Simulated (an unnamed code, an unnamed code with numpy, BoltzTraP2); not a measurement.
# GeF2 (invented, rutile type): band edges, effective masses and transport, part 3 of 4

How do electrons and holes move in GeF2 (invented, rutile type)? Find the band edges, their curvature and the transport coefficients against doping.

unnamed code; DFT PBEsol, scalar-relativistic, plane waves, PAW.

So far. Step 6 (Band mesh and path): The path shows an indirect gap of 2.78 eV (valence top between Γ and Z, conduction bottom at Γ). The least direct gap is 2.88 eV. Step 9 (Effective masses): The refined gap is 2.770 eV, 6 meV under the value on the ground-state mesh, which misses an extremum.

### Step 10. Transport from the interpolated bands

The bands are interpolated by star functions and summed on a fine mesh. With rigid bands and one relaxation time τ, the Seebeck coefficient is free of τ and the conductivities scale with it.

This step: DFT PBEsol, scalar-relativistic, plane waves, PAW (unnamed code with numpy post-processing).

This step gave:

```
hole density-of-states mass at 300 K     : 2.01 m_e, all valleys
electron density-of-states mass at 300 K : 1.71 m_e, all valleys; rough where light
gap used                                 : 2.770 eV
```

Rigid bands, constant relaxation time; rows that the mesh does not resolve are left out; y agrees with x. Transport, by row, the first 40 of 48 rows:

```
T (K)  doping (cm^-3, + holes)  mu - E_VBM (eV)  S x (uV/K)  S z (uV/K)  sigma/tau x (1/(Ω m s))  sigma/tau z (1/(Ω m s))  kappa_e/tau x (W/(m K s))  kappa_e/tau z (W/(m K s))  S² sigma/tau x (W/(m K² s))  S² sigma/tau z (W/(m K² s))  R_H, B along z (cm³/C)  Lorenz number (1e-8 V²/K²)  conductivity mass (m_e)  minority/majority carriers  mean S with tau ~ 1/DOS (uV/K)
  300                 -1.00e21            2.948       -63.2       -69.3                  2.16e19                  4.74e19                    1.54e14                    3.40e14                      8.62e10                      2.28e11                -0.00188                        2.38                    0.934                    2.20e-51                             -21
  300                 -3.00e20            2.851      -113.5      -118.1                  7.35e18                  1.49e19                    4.57e13                    9.80e13                      9.47e10                      2.08e11                -0.00922                        2.13                    0.856                    3.00e-49                           -76.5
  300                 -1.00e20            2.799      -192.1        -193                  2.49e18                  5.03e18                    1.42e13                    3.02e13                      9.18e10                      1.87e11                 -0.0306                        1.95                    0.845                    6.90e-48                          -148.2
  300                 -3.00e19            2.758      -288.8      -288.3                  7.46e17                  1.52e18                    4.15e12                    8.83e12                      6.22e10                      1.26e11                  -0.109                         1.9                    0.843                    1.10e-46                          -235.4
  300                 -1.00e19            2.727        -381      -380.2                  2.48e17                  5.07e17                    1.38e12                    2.93e12                      3.61e10                      7.32e10                  -0.334                        1.89                    0.842                    1.10e-45                          -323.7
  300                 -3.00e18            2.695      -483.8      -482.8                  7.45e16                  1.52e17                    4.13e11                    8.76e11                      1.74e10                      3.55e10                   -1.13                        1.88                    0.842                    1.30e-44                          -424.9
  300                 -1.00e18            2.667      -578.2      -577.2                  2.48e16                  5.07e16                    1.38e11                    2.92e11                       8.30e9                      1.69e10                   -3.39                        1.88                    0.842                    1.10e-43                          -518.9
  300                 -1.00e17            2.607      -776.5      -775.5                  2.48e15                  5.07e15                    1.38e10                    2.92e10                       1.50e9                       3.05e9                   -33.9                        1.88                    0.842                    1.10e-41                            -717
  300                  1.00e17           0.1698       783.1       770.3                  2.76e15                  1.60e15                    1.64e10                     8.02e9                       1.69e9                       9.51e8                    64.7                        1.91                     1.19                    1.10e-41                           724.1
  300                  1.00e18           0.1102       584.8       571.9                  2.75e16                  1.60e16                    1.64e11                    8.03e10                       9.42e9                       5.24e9                    6.47                        1.91                     1.19                    1.10e-43                           525.9
  300                  3.00e18           0.0815       490.5       477.5                  8.26e16                  4.80e16                    4.92e11                    2.41e11                      1.99e10                      1.09e10                    2.16                        1.92                     1.19                    1.30e-44                           431.7
  300                  1.00e19           0.0495       387.8       374.5                  2.75e17                  1.60e17                    1.65e12                    8.04e11                      4.14e10                      2.24e10                   0.648                        1.92                     1.19                    1.10e-45                           329.4
  300                  3.00e19           0.0186         296         282                  8.23e17                  4.75e17                    4.97e12                    2.42e12                      7.21e10                      3.78e10                   0.216                        1.94                      1.2                    1.10e-46                           238.8
  300                  1.00e20           -0.021       201.7       185.2                  2.72e18                  1.54e18                    1.69e13                    8.17e12                      1.11e11                      5.27e10                  0.0652                        2.01                     1.21                    7.20e-48                             148
  300                  3.00e20          -0.0711       128.9       107.7                  8.09e18                  4.21e18                    5.23e13                    2.48e13                      1.34e11                      4.88e10                   0.022                        2.11                     1.24                    3.40e-49                            83.3
  300                  1.00e21          -0.1642        66.5        58.8                  2.68e19                  1.09e19                    1.79e14                    8.28e13                      1.19e11                      3.77e10                 0.00671                        2.28                     1.31                    2.80e-51                              46
  600                 -1.00e21            2.928      -118.8      -128.1                  2.06e19                  4.62e19                    2.67e14                    6.14e14                      2.90e11                      7.57e11                -0.00181                        2.19                    0.968                    5.40e-26                           -64.7
  600                 -3.00e20             2.82        -194      -203.2                  6.76e18                  1.44e19                    8.15e13                    1.85e14                      2.54e11                      5.95e11                -0.00791                        2.08                    0.909                    1.50e-24                          -136.4
  600                 -1.00e20            2.747      -279.6      -287.8                  2.31e18                  4.86e18                    2.67e13                    6.06e13                      1.81e11                      4.03e11                 -0.0258                           2                    0.892                    1.80e-23                            -221
  600                 -3.00e19            2.679      -380.2      -387.9                  6.99e17                  1.46e18                    7.94e12                    1.80e13                      1.01e11                      2.20e11                 -0.0887                        1.97                    0.886                    2.20e-22                          -320.5
  600                 -1.00e19            2.621        -474      -481.5                  2.33e17                  4.89e17                    2.64e12                    6.00e12                      5.24e10                      1.13e11                  -0.268                        1.97                    0.885                    2.10e-21                          -413.8
  600                 -3.00e18            2.558      -577.4      -584.8                  7.01e16                  1.47e17                    7.90e11                    1.80e12                      2.34e10                      5.02e10                  -0.898                        1.96                    0.884                    2.30e-20                            -517
  600                 -1.00e18            2.501        -672      -679.4                  2.34e16                  4.89e16                    2.63e11                    5.99e11                      1.05e10                      2.26e10                    -2.7                        1.96                    0.884                    2.10e-19                          -611.6
  600                 -1.00e17            2.382      -870.4      -877.8                  2.34e15                  4.89e15                    2.63e10                    5.99e10                       1.77e9                       3.77e9                     -27                        1.96                    0.884                    2.10e-17                          -809.9
  600                  1.00e17           0.3964       881.4         865                  2.69e15                  1.36e15                    3.00e10                    1.56e10                       2.09e9                       1.02e9                    66.1                        1.87                     1.25                    2.10e-17                           823.5
  600                  1.00e18           0.2773         683       666.6                  2.69e16                  1.36e16                    3.00e11                    1.57e11                      1.26e10                       6.05e9                    6.61                        1.87                     1.25                    2.10e-19                           625.1
  600                  3.00e18           0.2203       588.4         572                  8.08e16                  4.08e16                    9.01e11                    4.70e11                      2.80e10                      1.34e10                     2.2                        1.87                     1.25                    2.30e-20                           530.6
  600                  1.00e19           0.1575         485       468.6                  2.69e17                  1.36e17                    3.00e12                    1.57e12                      6.34e10                      2.98e10                   0.662                        1.87                     1.25                    2.10e-21                           427.4
  600                  3.00e19           0.0991       391.2         375                  8.08e17                  4.05e17                    9.02e12                    4.72e12                      1.24e11                      5.70e10                   0.221                        1.88                     1.26                    2.20e-22                           334.4
  600                  1.00e20           0.0313       290.3         275                  2.69e18                  1.32e18                    3.02e13                    1.59e13                      2.26e11                      1.00e11                  0.0663                         1.9                     1.26                    1.80e-23                             236
  600                  3.00e20          -0.0406       202.8       191.1                  8.02e18                  3.79e18                    9.14e13                    4.88e13                      3.30e11                      1.38e11                  0.0222                        1.95                     1.28                    1.50e-24                           155.3
  600                  1.00e21          -0.1518       116.7       123.1                  2.64e19                  1.15e19                    3.14e14                    1.66e14                      3.59e11                      1.75e11                 0.00674                        2.06                     1.32                    5.20e-26                            86.5
  900                 -1.00e21            2.897      -165.1      -175.2                  1.94e19                  4.47e19                    3.63e14                    8.57e14                      5.31e11                      1.37e12                 -0.0018                         2.1                     1.01                    2.40e-17                          -103.9
  900                 -3.00e20            2.769      -251.3      -262.2                  6.22e18                  1.38e19                    1.11e14                    2.60e14                      3.93e11                      9.51e11                -0.00706                        2.04                    0.965                    4.20e-16                          -185.8
  900                 -1.00e20            2.673      -340.3      -351.2                  2.12e18                  4.66e18                    3.71e13                    8.68e13                      2.45e11                      5.74e11                 -0.0224                        2.01                    0.951                    4.40e-15                          -273.9
  900                 -3.00e19            2.575        -442      -452.8                  6.40e17                  1.40e18                    1.11e13                    2.60e13                      1.25e11                      2.87e11                 -0.0762                           2                    0.946                    5.20e-14                          -375.2
  900                 -1.00e19            2.489        -536      -546.9                  2.14e17                  4.68e17                    3.71e12                    8.68e12                      6.14e10                      1.40e11                   -0.23                           2                    0.944                    4.70e-13                          -469.1
  900                 -3.00e18            2.395      -639.6      -650.4                  6.42e16                  1.40e17                    1.11e12                    2.60e12                      2.63e10                      5.94e10                  -0.768                           2                    0.944                    5.30e-12                          -572.6
  900                 -1.00e18             2.31      -734.2        -745                  2.14e16                  4.68e16                    3.71e11                    8.68e11                      1.15e10                      2.60e10                   -2.31                           2                    0.944                    4.80e-11                          -667.2
  900                 -1.00e17            2.131      -932.6      -943.4                  2.14e15                  4.68e15                    3.71e10                    8.68e10                       1.86e9                       4.16e9                   -23.1                           2                    0.943                     4.80e-9                          -865.6
```

Mean of the diagonal. Table of Seebeck coefficient by p-type doping:

```
p-type doping (cm^-3)  300 K (μV/K)  600 K (μV/K)  900 K (μV/K)
               1.0e17           779           876           932
               1.0e18           580           678           734
               3.0e18           486           583           639
               1.0e19           383           480           535
               3.0e19           291           386           441
               1.0e20           196           285           339
               3.0e20           122           199           249
               1.0e21          63.9           119           158
```

The density of states has structure finer than the step of the table below, so its rows give means over 0.1 eV, whole bins alone (the curve runs from -1.5 to 4.26 eV). Peaks (eV: height): -1.26: 3.12, -0.58: 2.68, 3.38: 4.05, 3.72: 3.16, 3.86: 4.43.

Density of states against energy, zero at the valence-band maximum; means over each step:

```
energy (eV)  density of states (states/eV/cell)
       -1.4                                1.99
       -1.3                                2.74
       -1.2                                2.72
       -1.1                                2.49
       -1.0                                2.37
       -0.9                                2.27
       -0.8                                2.16
       -0.7                                2.09
       -0.6                                2.34
       -0.5                                1.87
       -0.4                                1.42
       -0.3                                1.14
       -0.2                               0.969
       -0.1                               0.647
        0.0                               0.134
        0.1                                   0
        0.2                                   0
        0.3                                   0
        0.4                                   0
        0.5                                   0
        0.6                                   0
        0.7                                   0
        0.8                                   0
        0.9                                   0
        1.0                                   0
        1.1                                   0
        1.2                                   0
        1.3                                   0
        1.4                                   0
        1.5                                   0
        1.6                                   0
        1.7                                   0
        1.8                                   0
        1.9                                   0
        2.0                                   0
        2.1                                   0
        2.2                                   0
        2.3                                   0
        2.4                                   0
        2.5                                   0
        2.6                                   0
        2.7                                   0
        2.8                               0.238
        2.9                               0.648
        3.0                                1.30
        3.1                                1.63
        3.2                                2.15
        3.3                                3.23
        3.4                                3.69
        3.5                                3.10
        3.6                                2.85
        3.7                                2.86
        3.8                                3.35
        3.9                                3.77
        4.0                                3.18
        4.1                                2.62
        4.2                                1.38
```

Settings: bands on 10×10×14 points, 1116 star functions (5 a point), sums on 60×60×88; no shift of the gap.

Wall times in the study that this comes from, which may hold more runs than are used here (unnamed code, PBEsol, GeF2, 6 atoms, cutoff 420 eV), all on 4 threads of Intel Xeon 6975P-C (Granite Rapids), shared host:

| run | k-mesh | dense mesh | runs | wall time |
| --- | --- | --- | --- | --- |
| SCF | 4×4×6 | – | 1 | 0.53 s |
| cell relaxation | 4×4×6 | – | 1 | 5.8 s |
| cell relaxation | 6×6×8 | – | 3 | 3.1 to 5 s each |
| SCF, dense-mesh levels and bands, from a saved state | 6×6×8 | 10×10×14 | 1 | 3.8 s |
| SCF and states at listed k-points, from a saved state | 6×6×8 | – | 3 | 1.4 to 3.1 s each |

(Continued in part 4 of 4.)

[Launcher and loader lines and one remark on files are left out of these logs.]

[Logs are printed without paths, hosts, clocks, repeated set-up lines and the standing remarks that a program may print on its own settings, such as how far it seeks lower states.]

[Hosts, paths, dates, database ids (printed as entryN), source tags and the programs' standing remarks are cut or masked in the printed files.]
